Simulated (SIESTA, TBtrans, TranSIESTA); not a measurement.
# Green-function transport: 7 atomic layers of Ge(001) between CoSi2(001) leads (relaxed at zero bias, lead layers held), part 2 of 4

A study of how the conductance of 7 atomic layers of Ge(001) between CoSi2(001) leads (relaxed at zero bias, lead layers held) changes with the level of theory. The current runs along the third cell vector; the first and last atoms are layers of the leads.

SIESTA 5.4.2, TranSIESTA 5.4.2 and TBtrans 5.4.2; PBE, numerical atomic orbitals (DZP), PseudoDojo norm-conserving files converted to PSML; other levels are named step by step (the session's first sound run).

So far. Step 2 (Relaxation with the leads held): The path lists 10 of the run's 13 geometries, picked evenly, with step numbers rebuilt afterwards that can be off by one. From the first geometry to the last the energy changes by -1.48 eV. Step 3 (The electrode): SIESTA lists orbital radii in bohr. The longest on the lead's atoms, 6.84 bohr, is 3.62 Å, so two such orbitals overlap up to 7.24 Å; the nearest atoms of layers two apart are 12.30 Å apart.

## Step 4: Self-consistent junction, 0 V

This step: PBE, numerical atomic orbitals (DZP), PseudoDojo norm-conserving files converted to PSML; open system by non-equilibrium Green functions (TranSIESTA 5.4.2).

System of this step: 7 atomic layers of Ge(001) between CoSi2(001) leads as built, then relaxed. The cell holds 45 atoms: 12 Co, 26 Si and 7 Ge. Its edges and angles: a = 3.818 Å, b = 3.818 Å, c = 44.426 Å, α = 90.0°, β = 90.0°, γ = 90.0°. Regions: left electrode layer, 12 atoms (4 Co and 8 Si); scattering region, 21 atoms (4 Co, 10 Si and 7 Ge); right electrode layer, 12 atoms (4 Co and 8 Si). The structure's axis is c.

The scattering region is made self-consistent with the leads attached; the density comes from a contour in the complex plane, and the charge is free to flow in or out.

The input, DEV.fdf:

```
SystemLabel DEV
NumberOfAtoms 45
NumberOfSpecies 3
%block ChemicalSpeciesLabel
  1 27 Co
  2 14 Si
  3 32 Ge
%endblock ChemicalSpeciesLabel
LatticeConstant 1.0 Ang
%block LatticeVectors
  3.818377 0.000000 0.000000
  0.000000 3.818377 0.000000
  0.000000 0.000000 44.426000
%endblock LatticeVectors
AtomicCoordinatesFormat Ang
%block AtomicCoordinatesAndAtomicSpecies
  0.000000 0.000000 0.675000 1
  1.909188 0.000000 2.025000 2
  0.000000 1.909188 2.025000 2
  1.909188 1.909188 3.375000 1
  1.909188 0.000000 4.725000 2
  0.000000 1.909188 4.725000 2
  0.000000 0.000000 6.075000 1
  1.909188 0.000000 7.425000 2
  0.000000 1.909188 7.425000 2
  1.909188 1.909188 8.775000 1
  1.909188 0.000000 10.125000 2
  0.000000 1.909188 10.125000 2
  -0.000001 -0.000001 11.442311 1
  1.909188 -0.000000 12.689520 2
  -0.000000 1.909188 12.711529 2
  1.909188 1.909189 14.090403 1
  1.909188 0.000000 15.190338 2
  -0.000000 1.909188 15.393352 2
  -0.000000 -0.000001 17.021810 3
  1.909188 -0.000000 18.604678 3
  1.909188 1.909188 20.080053 3
  -0.000000 1.909188 21.539205 3
  -0.000000 -0.000000 23.000565 3
  1.909188 -0.000001 24.478054 3
  1.909188 1.909188 26.066245 3
  1.909188 -0.000000 27.915631 2
  -0.000000 1.909188 27.702505 2
  0.000001 -0.000000 29.016296 1
  1.909188 -0.000000 30.432092 2
  0.000000 1.909188 30.411572 2
  1.909189 1.909188 31.685501 1
  1.909188 -0.000000 33.029197 2
  0.000000 1.909188 33.017690 2
  0.000000 0.000000 34.301000 1
  1.909188 0.000000 35.651000 2
  0.000000 1.909188 35.651000 2
  1.909188 1.909188 37.001000 1
  1.909188 0.000000 38.351000 2
  0.000000 1.909188 38.351000 2
  0.000000 0.000000 39.701000 1
  1.909188 0.000000 41.051000 2
  0.000000 1.909188 41.051000 2
  1.909188 1.909188 42.401000 1
  1.909188 0.000000 43.751000 2
  0.000000 1.909188 43.751000 2
%endblock AtomicCoordinatesAndAtomicSpecies
XC.Functional GGA
XC.Authors PBE
PAO.BasisSize DZP
PAO.EnergyShift 0.01 Ry
PAO.SplitNorm 0.15
Mesh.Cutoff 300 Ry
ElectronicTemperature 300 K
Spin non-polarized
MaxSCFIterations 200
SCF.MustConverge true
SCF.DM.Tolerance 0.002
SCF.H.Tolerance 0.03 eV
TS.SCF.DM.Tolerance 0.0001
TS.SCF.H.Tolerance 2.205e-04 Ry
SCF.Mixer.Method Pulay
SCF.Mixer.Weight 0.05
SCF.Mixer.History 10
WriteMullikenPop 1
%block kgrid.MonkhorstPack
  8 0 0 0.0
  0 8 0 0.0
  0 0 2 0.0
%endblock kgrid.MonkhorstPack
%block TS.Elecs
  Left
  Right
%endblock TS.Elecs
%block TS.Elec.Left
  HS ELEC.TSHS
  DM-init bulk
  chemical-potential Left
  semi-inf-direction -A3
  electrode-position 1
  bulk true
  Eta 0.0001 eV
  Out-of-core true
  tbt.Out-of-core false
%endblock TS.Elec.Left
%block TS.Elec.Right
  HS ELEC.TSHS
  DM-init bulk
  chemical-potential Right
  semi-inf-direction +A3
  electrode-position end -1
  bulk true
  Eta 0.0001 eV
  Out-of-core true
  tbt.Out-of-core false
%endblock TS.Elec.Right
%block TS.ChemPots
  Left
  Right
%endblock TS.ChemPots
%block TS.ChemPot.Left
  mu V/2
  contour.eq
    begin
      C-Left
      T-Left
    end
%endblock TS.ChemPot.Left
%block TS.Contour.C-Left
  part circle
  from -120.0 eV + V/2 to -10 kT + V/2
  points 40
  method g-legendre
%endblock TS.Contour.C-Left
%block TS.Contour.T-Left
  part tail
  from prev to inf
  points 10
  method g-fermi
%endblock TS.Contour.T-Left
%block TS.ChemPot.Right
  mu -V/2
  contour.eq
    begin
      C-Right
      T-Right
    end
%endblock TS.ChemPot.Right
%block TS.Contour.C-Right
  part circle
  from -120.0 eV - V/2 to -10 kT - V/2
  points 40
  method g-legendre
%endblock TS.Contour.C-Right
%block TS.Contour.T-Right
  part tail
  from prev to inf
  points 10
  method g-fermi
%endblock TS.Contour.T-Right
TS.Elecs.Neglect.Principal true
TS.Contours.Eq.Pole 2.5 eV
%block TS.Contours.nEq
  neq
%endblock TS.Contours.nEq
%block TS.Contour.nEq.neq
  part line
  from -|V|/2 - 5 kT to |V|/2 + 5 kT
  delta 0.02 eV
  method mid-rule
%endblock TS.Contour.nEq.neq
Diag.ParallelOverK true
SaveElectrostaticPotential true
DM.UseSaveDM true
SolutionMethod transiesta
TS.Voltage 0 eV
TS.SCF.dQ.Converge false
TS.Contours.nEq.Eta 0.005 eV
```

On the command line:

```bash
OMP_NUM_THREADS=1 mpirun -n 4 siesta DEV.fdf > dzp.scf0.out
```

The log of the run:

```text
[set-up: chosen lines alone; mixer, timer, moment and ruler lines and repeats of a warning are left out throughout]
                           *  WELCOME TO SIESTA  *
reinit: Reading from file DEV.fdf
reinit: System Label: DEV
Semicore shell(s) with  8 electrons included in the valence for Co
Semicore shell(s) with 10 electrons included in the valence for Ge
# WARNING: This information might be incomplete!
siesta: System type = bulk
initatomlists: Number of atoms, orbitals, and projectors:     45   692   810
redata: Spin configuration                          = none
redata: Mesh Cutoff                                 =   300.0000 Ry
redata: Max. number of SCF Iter                     =      200
Total number of electrons:   406.000000
siesta: k-grid: Number of k-points = 77
Electrode: Left has very few k-points in the semi-infinite direction, at least 20 is recommended.
ts: Voltage                                         =    0.0000 Volts
ts: Electronic temperature                          =  300.000000 K
ts: Solution method                                 =    BTD
ts:           >> Electrodes <<
ts: >> Left
ts:   Semi-infinite direction for electrode         = negative wrt. E3
ts:   Chemical shift                                =    0.000000 eV
ts:   Electronic temperature                        =  300.000000 K
ts:   Bulk H, S in electrode region                 =    T
ts: >> Right
ts:   Semi-infinite direction for electrode         = positive wrt. E3
ts:   Chemical shift                                =    0.000000 eV
ts:   Electronic temperature                        =  300.000000 K
ts:   Bulk H, S in electrode region                 =    T
ts:            >> Residual contour <<
ts:    Number of poles                              =   16
ts:          >> Equilibrium contour <<
 Left principal cell is perfect!
 Right principal cell is perfect!
Attempting to read DM, EDM from TSDE file... Failed...
Attempting to read DM from file... Failed...
transiesta: Initialization run using siesta
InitMesh: MESH = 40 x 40 x 480 = 768000
InitMesh: Mesh cutoff (required, used) =   300.000   303.294 Ry
[...]
iscf     Eharris(eV)        E_KS(eV)     FreeEng(eV)     dDmax    Ef(eV) dHmax(eV)
   scf:    1   -69191.761265   -69764.310180   -69764.350623  1.627502 -3.506235 55.912563
   scf:    2   -69576.572621   -69769.707061   -69769.750882  0.326150 -4.369989152.010979
   scf:    3   -69725.184737   -69883.473644   -69883.498586  0.208859 -3.974297 81.732906
   scf:    4   -69950.477061   -69928.681221   -69928.707141  0.055936 -4.236581 68.776008
   scf:    5   -69936.936936   -69939.452201   -69939.478972  0.032272 -4.356104 58.079117
   scf:    6   -69973.025397   -69962.269172   -69962.297166  0.048947 -4.709501 31.268992
   scf:    7   -69967.813092   -69967.831138   -69967.854912  0.021291 -4.823896  2.658062
   scf:    8   -69968.282905   -69968.080321   -69968.104357  0.013472 -4.840111  2.275431
   scf:    9   -69968.618545   -69968.364878   -69968.389452  0.022762 -4.833100  1.586505
   scf:   10   -69968.628180   -69968.503798   -69968.528735  0.014776 -4.830521  0.972651
   scf:   11   -69968.881616   -69968.716977   -69968.742340  0.026720 -4.819889  1.392109
   scf:   12   -69969.018084   -69968.893450   -69968.919795  0.038694 -4.819117  1.979240
[... 37 further cycles ...]
ts-scf:   30   -81563.189753   -81563.137345   -81563.137345  0.001761 -4.815167  0.138493
ts-q:         D        E1        C1        E2        C2         dQ
ts-q:   204.374    98.112     1.808    98.112     1.695 -0.103E-01
ts-scf:   31   -81563.014495   -81563.076221   -81563.076221  0.001633 -4.815167  0.096961
ts-q:   204.377    98.112     1.807    98.112     1.692 -0.114E-01
ts-scf:   32   -81563.008133   -81563.042396   -81563.042396  0.001401 -4.815167  0.069258
ts-q:   204.378    98.112     1.807    98.112     1.691 -0.122E-01
ts-scf:   33   -81563.021523   -81563.032129   -81563.032129  0.001001 -4.815167  0.018418
ts-q:   204.378    98.112     1.807    98.112     1.691 -0.114E-01
ts-scf:   34   -81563.046827   -81563.039336   -81563.039336  0.000544 -4.815167  0.019619
ts-q:   204.379    98.112     1.807    98.112     1.690 -0.117E-01
ts-scf:   35   -81563.000444   -81563.019953   -81563.019953  0.000547 -4.815167  0.018456
ts-q:   204.380    98.112     1.807    98.112     1.690 -0.112E-01
ts-scf:   36   -81563.024638   -81563.022203   -81563.022203  0.000283 -4.815167  0.016919
ts-q:   204.380    98.112     1.807    98.112     1.689 -0.116E-01
ts-scf:   37   -81563.001344   -81563.011842   -81563.011842  0.000372 -4.815167  0.015075
ts-q:   204.380    98.112     1.807    98.112     1.689 -0.116E-01
ts-scf:   38   -81563.010187   -81563.011012   -81563.011012  0.000090 -4.815167  0.012425
ts-q:   204.380    98.112     1.807    98.112     1.689 -0.113E-01
ts-scf:   39   -81563.020615   -81563.015756   -81563.015756  0.000164 -4.815167  0.008843
ts-q:   204.380    98.112     1.807    98.112     1.689 -0.113E-01
ts-scf:   40   -81563.016599   -81563.016185   -81563.016185  0.000167 -4.815167  0.005052
ts-q:   204.380    98.112     1.807    98.112     1.689 -0.112E-01
ts-scf:   41   -81563.021050   -81563.018598   -81563.018598  0.000067 -4.815167  0.000857
SCF Convergence by DM+H criterion
max |DM_out - DM_in|         :     0.0000668032
max |H_out - H_in|      (eV) :     0.0008570053
     Q(TS) - Q(dev)          :    -0.0111922588
SCF cycle converged after 41 iterations
[...]
siesta: E_KS(eV) =           -69973.6241
[...]
Max    4.905130    constrained
[...]
Max    4.905130    constrained
[...]
transiesta: Charge distribution, target =    406.00000
Total charge                  [Q]  :    405.98881
Device                        [D]  :    204.38018
Left                          [E1] :    98.11209
Left                 / device [C1] :     1.80706
Right                         [E2] :    98.11209
Right                / device [C2] :     1.68947
Other                         [O]  :      1.88791
Excess charge                [dQ]  : -1.11923E-02
[...]
siesta: Final energy (eV):
siesta:  Band Struct. =  -11190.036187
siesta:       Kinetic =   36099.374778
siesta:       Hartree =   25249.621664
siesta:         Edftu =       0.000000
siesta:       Eso     =       0.000000
siesta:    Ext. field =       0.000000
siesta:         Exch. =  -13663.489095
siesta:         Corr. =    -791.292296
siesta:     Bulk bias =       0.000000
siesta:   Exch.-corr. =  -14454.781391
siesta:  Ion-electron =  -86937.578103
siesta:       Ion-ion =  -29930.261023
siesta:       Ekinion =       0.000000
siesta: D3 dispersion =       0.000000
siesta:         Total =  -69973.624075
ts:         E-dN  =       0.000000
ts:     Band Stru =   -5402.524163
ts:       Kinetic =   20637.738180
ts:      Ion-elec =  -83065.336028
ts:         Total =  -81563.018598
siesta:         Fermi =      -4.815167
[...]
WARNING: BASIS_ENTHALPY and BASIS_HARRIS_ENTHALPY files are deprecated. They will be removed in future releases.
[...]
Job completed
Job completed
```

Elapsed: 26 min, on 4 MPI ranks of Arm Neoverse V1, shared host; peak memory 1.9 GiB.

Numbers from this step:

* orbitals: 692
* excess charge of the open region: -0.0112 e

The open region is not held to a fixed charge; it ends 0.011 electron under neutrality, which is small.

## Step 5: Transmission at zero bias

This step: PBE, numerical atomic orbitals (DZP), PseudoDojo norm-conserving files converted to PSML; open system by non-equilibrium Green functions (TBtrans 5.4.2).

With the Hamiltonian fixed, the transmission follows on an energy grid along the real axis; no further self-consistency is needed.

The input, TBT.fdf:

```
TS.Voltage 0 eV
%block TBT.k
  14 0 0 0.0
  0 14 0 0.0
  0 0 1 0.0
%endblock TBT.k
%block TBT.Contour.line
  from -0.62 eV to 0.62 eV
  delta 0.04 eV
  method mid-rule
%endblock TBT.Contour.line
TBT.T.Bulk true
TBT.DOS.Gf true
TBT.T.Eig 0
TBT.Elecs.Eta 0.0001 eV
%include DEV.fdf
```

On the command line:

```bash
OMP_NUM_THREADS=1 mpirun -n 4 tbtrans TBT.fdf > dzp.tbt0.out
```

The log of the run:

```text
[set-up: chosen lines alone; mixer, timer, moment and ruler lines and repeats of a warning are left out throughout]
                           *  WELCOME TO TBtrans  *
reinit: Reading from file TBT.fdf
reinit: System Label: DEV
tbt: Number of transport k-points = 100
tbt: Electronic temperature (reference)             =  300.0000 K
tbt: No applied bias
tbt:           >> Electrodes <<
tbt: >> Left
tbt:   Chemical shift                               =    0.000000 eV
tbt:   Electronic temperature                       =  300.000000 K
tbt:   Electrode self-energy imaginary Eta          =  0.1000E-03 eV
tbt: >> Right
tbt:   Chemical shift                               =    0.000000 eV
tbt:   Electronic temperature                       =  300.000000 K
tbt:   Electrode self-energy imaginary Eta          =  0.1000E-03 eV
ts:              >> TBtrans contour <<
 Left principal cell is perfect!
 Right principal cell is perfect!
Region (21): [A]-device
  [ 13 -- 33 ]
  [ 1 -- 12 ]
  [ 13 -- 19 ]
  [ 34 -- 45 ]
  [ 26 -- 33 ]
Region (4): [TRI] device region
tbt: [memory] sum of electrode and sparse: 28.047 MB
tbt: Estimated file size of DEV.TBT.nc: 8.230 MB
[...]
Currents (ensure entire Fermi function window):
Left -> Right, V [V] / I [A]:  0.00000     V /  0.00000     A
Left -> Right, V [V] / P [W]:  0.00000     V /  0.00000     W
```

Run time: 6.2 min. Hardware: 4 MPI ranks; peak memory 0.29 GiB.

Numbers from this step:

```yaml
transmission_at_the_fermi_level: 0.1784
open_channels_of_the_lead: 1.545
conductance: 0.1797 G₀
conductance_per_area: 9.55e13 S/m²
```

One spin. Table of transmission by energy, zero at the Fermi level:

| energy (eV) | transmission |
| --- | --- |
| -0.600 | 0.294 |
| -0.560 | 0.295 |
| -0.520 | 0.292 |
| -0.480 | 0.275 |
| -0.440 | 0.246 |
| -0.400 | 0.233 |
| -0.360 | 0.224 |
| -0.320 | 0.236 |
| -0.280 | 0.201 |
| -0.240 | 0.196 |
| -0.200 | 0.192 |
| -0.160 | 0.195 |
| -0.120 | 0.188 |
| -0.080 | 0.197 |
| -0.040 | 0.177 |
| 0.000 | 0.178 |
| 0.040 | 0.175 |
| 0.080 | 0.187 |
| 0.120 | 0.191 |
| 0.160 | 0.173 |
| 0.200 | 0.171 |
| 0.240 | 0.173 |
| 0.280 | 0.171 |
| 0.320 | 0.185 |
| 0.360 | 0.182 |
| 0.400 | 0.204 |
| 0.440 | 0.162 |
| 0.480 | 0.145 |
| 0.520 | 0.151 |
| 0.560 | 0.166 |
| 0.600 | 0.159 |

At the mean Fermi level; k in fractions of b1, b2. Transmission by k, the first 40 of 100 rows:

| k1 | k2 | weight | t |
| --- | --- | --- | --- |
| -0.4286 | 0 | 0.0102 | 1.39e-6 |
| -0.3571 | 0 | 0.0102 | 0.1227 |
| -0.2857 | 0 | 0.0102 | 0.09861 |
| -0.2143 | 0 | 0.0102 | 0.4548 |
| -0.1429 | 0 | 0.0102 | 0.8582 |
| -0.07143 | 0 | 0.0102 | 1.047 |
| 0 | 0 | 0.005102 | 1.314 |
| 0.5 | 0 | 0.005102 | 4.50e-7 |
| -0.4286 | 0.07143 | 0.0102 | 0.01014 |
| -0.3571 | 0.07143 | 0.0102 | 0.06334 |
| -0.2857 | 0.07143 | 0.0102 | 0.2093 |
| -0.2143 | 0.07143 | 0.0102 | 0.3681 |
| -0.1429 | 0.07143 | 0.0102 | 0.6041 |
| -0.07143 | 0.07143 | 0.0102 | 0.8327 |
| 0 | 0.07143 | 0.0102 | 1.058 |
| 0.07143 | 0.07143 | 0.0102 | 0.8327 |
| 0.1429 | 0.07143 | 0.0102 | 0.6041 |
| 0.2143 | 0.07143 | 0.0102 | 0.3681 |
| 0.2857 | 0.07143 | 0.0102 | 0.2093 |
| 0.3571 | 0.07143 | 0.0102 | 0.06334 |
| 0.4286 | 0.07143 | 0.0102 | 0.01014 |
| 0.5 | 0.07143 | 0.0102 | 2.41e-4 |
| -0.4286 | 0.1429 | 0.0102 | 0.1151 |
| -0.3571 | 0.1429 | 0.0102 | 0.04615 |
| -0.2857 | 0.1429 | 0.0102 | 0.08307 |
| -0.2143 | 0.1429 | 0.0102 | 0.3121 |
| -0.1429 | 0.1429 | 0.0102 | 0.4249 |
| -0.07143 | 0.1429 | 0.0102 | 0.5713 |
| 0 | 0.1429 | 0.0102 | 0.8216 |
| 0.07143 | 0.1429 | 0.0102 | 0.5713 |
| 0.1429 | 0.1429 | 0.0102 | 0.4249 |
| 0.2143 | 0.1429 | 0.0102 | 0.3121 |
| 0.2857 | 0.1429 | 0.0102 | 0.08307 |
| 0.3571 | 0.1429 | 0.0102 | 0.04615 |
| 0.4286 | 0.1429 | 0.0102 | 0.1151 |
| 0.5 | 0.1429 | 0.0102 | 9.68e-11 |
| -0.4286 | 0.2143 | 0.0102 | 2.11e-10 |
| -0.3571 | 0.2143 | 0.0102 | 0.01241 |
| -0.2857 | 0.2143 | 0.0102 | 0.4038 |
| -0.2143 | 0.2143 | 0.0102 | 0.3369 |

Mulliken DOS an atom, one spin over height of the atomic layer and energy from the Fermi level.

Values in states/eV, 22 rows by 16 columns, each cell a mean:
```
0.3 0.2 0.3 3.4 2.4 0.5 0.1 0.4 0.6 0.5 0.4 0.6 0.5 0.2 0.3 0.1
0.4 0.3 0.4 4.9 3.4 0.6 0.1 0.6 0.8 0.7 0.6 0.9 0.6 0.3 0.4 0.2
0.2 0.1 0.2 0.1 0.1 0.1 0.0 0.0 0.0 0.1 0.1 0.1 0.1 0.1 0.1 0.1
0.2 0.1 0.1 0.1 0.1 0.1 0.0 0.0 0.0 0.1 0.1 0.1 0.1 0.1 0.2 0.1
0.2 0.1 0.1 0.1 0.1 0.1 0.0 0.0 0.0 0.1 0.1 0.1 0.1 0.1 0.2 0.1
0.2 0.1 0.1 0.1 0.1 0.1 0.1 0.1 0.1 0.1 0.1 0.1 0.1 0.1 0.2 0.1
0.2 0.1 0.1 0.1 0.1 0.1 0.0 0.0 0.0 0.1 0.1 0.1 0.1 0.1 0.2 0.1
0.2 0.1 0.1 0.1 0.1 0.1 0.0 0.0 0.0 0.1 0.1 0.1 0.1 0.1 0.2 0.1
0.2 0.1 0.2 0.1 0.1 0.1 0.0 0.0 0.0 0.1 0.1 0.1 0.1 0.1 0.2 0.1
0.2 0.1 0.2 0.1 0.1 0.1 0.0 0.0 0.0 0.1 0.1 0.1 0.1 0.1 0.2 0.1
0.3 0.1 0.2 0.1 0.1 0.1 0.0 0.0 0.0 0.1 0.1 0.1 0.2 0.1 0.2 0.1
0.3 0.1 0.2 0.1 0.1 0.1 0.0 0.0 0.0 0.1 0.1 0.1 0.2 0.1 0.3 0.1
0.3 0.1 0.2 0.1 0.1 0.1 0.1 0.0 0.1 0.1 0.1 0.1 0.2 0.1 0.3 0.1
0.3 0.1 0.2 0.1 0.1 0.1 0.1 0.1 0.1 0.1 0.1 0.1 0.2 0.1 0.3 0.1
0.4 0.1 0.2 0.1 0.1 0.1 0.1 0.1 0.1 0.1 0.1 0.1 0.2 0.1 0.3 0.1
0.4 0.1 0.2 0.1 0.1 0.1 0.1 0.1 0.1 0.1 0.1 0.1 0.2 0.1 0.3 0.1
0.4 0.1 0.3 0.1 0.1 0.1 0.1 0.1 0.1 0.2 0.1 0.2 0.4 0.1 0.4 0.1
0.5 0.1 0.2 0.1 0.1 0.1 0.1 0.1 0.1 0.1 0.1 0.1 0.2 0.1 0.4 0.1
0.6 0.1 0.2 0.1 0.1 0.1 0.1 0.1 0.1 0.1 0.1 0.1 0.2 0.1 0.5 0.2
0.7 0.1 0.3 0.1 0.1 0.1 0.1 0.1 0.1 0.1 0.1 0.1 0.3 0.1 0.6 0.2
0.8 0.1 0.3 0.1 0.1 0.1 0.1 0.1 0.1 0.1 0.1 0.1 0.3 0.1 0.6 0.2
0.9 0.1 0.3 0.1 0.1 0.1 0.1 0.1 0.1 0.1 0.1 0.1 0.3 0.1 0.6 0.2
```
Columns: height of the atomic layer (Å) from 11.4 to 33.0 (not evenly spaced); rows upwards: energy from the Fermi level (eV) from -0.6 to 0.6.

One spin. Open channels of the lead against energy, zero at the Fermi level:

| energy (eV) | open channels of the lead |
| --- | --- |
| -0.600 | 2.08 |
| -0.560 | 2.28 |
| -0.520 | 2.24 |
| -0.480 | 2.24 |
| -0.440 | 2.09 |
| -0.400 | 1.95 |
| -0.360 | 1.99 |
| -0.320 | 1.89 |
| -0.280 | 1.77 |
| -0.240 | 1.69 |
| -0.200 | 1.65 |
| -0.160 | 1.61 |
| -0.120 | 1.51 |
| -0.080 | 1.50 |
| -0.040 | 1.54 |
| 0.000 | 1.54 |
| 0.040 | 1.54 |
| 0.080 | 1.54 |
| 0.120 | 1.48 |
| 0.160 | 1.36 |
| 0.200 | 1.28 |
| 0.240 | 1.24 |
| 0.280 | 1.28 |
| 0.320 | 1.18 |
| 0.360 | 1.18 |
| 0.400 | 1.14 |
| 0.440 | 1.16 |
| 0.480 | 1.16 |
| 0.520 | 1.10 |
| 0.560 | 1.08 |
| 0.600 | 0.913 |

One spin; device region. Table of density of states, device by energy, zero at the Fermi level; read off at these points:

| energy (eV) | density of states, device (states/eV) |
| --- | --- |
| -0.600 | 4.21 |
| -0.560 | 4.49 |
| -0.480 | 3.74 |
| -0.440 | 3.32 |
| -0.360 | 2.97 |
| -0.320 | 4.11 |
| -0.240 | 2.54 |
| -0.200 | 2.50 |
| -0.160 | 3.04 |
| -0.080 | 2.48 |
| -0.040 | 2.26 |
| 0.000 | 2.26 |
| 0.040 | 2.17 |
| 0.080 | 2.10 |
| 0.160 | 1.99 |
| 0.200 | 2.01 |
| 0.240 | 2.15 |
| 0.320 | 2.19 |
| 0.360 | 1.84 |
| 0.440 | 1.87 |
| 0.480 | 2.06 |
| 0.560 | 49.8 |
| 0.600 | 1.43 |

The conductance is 0.180 G0. By hand: With G0 = 2e²/h = 77.48 µS, G = 0.180 × 77.48 µS = 13.9 µS, a resistance of 71.8 kΩ a cell. Per area that is a resistance of 0.0105 Ω µm², or 9.25 fΩ m² once the contact resistance of the lead's 1.539 channels (thermal mean) is taken off.

(Continued in part 3 of 4.)

[Logs are printed without paths, hosts, clocks, repeated set-up lines and the standing remarks that a program may print on its own settings, such as how far it seeks lower states.]

[Hosts, paths, dates, database ids (printed as entryN), source tags and the programs' standing remarks are cut or masked in the printed files.]

[The hand estimate by Mott's formula is printed only where it lies within 25 % of the full integral.]
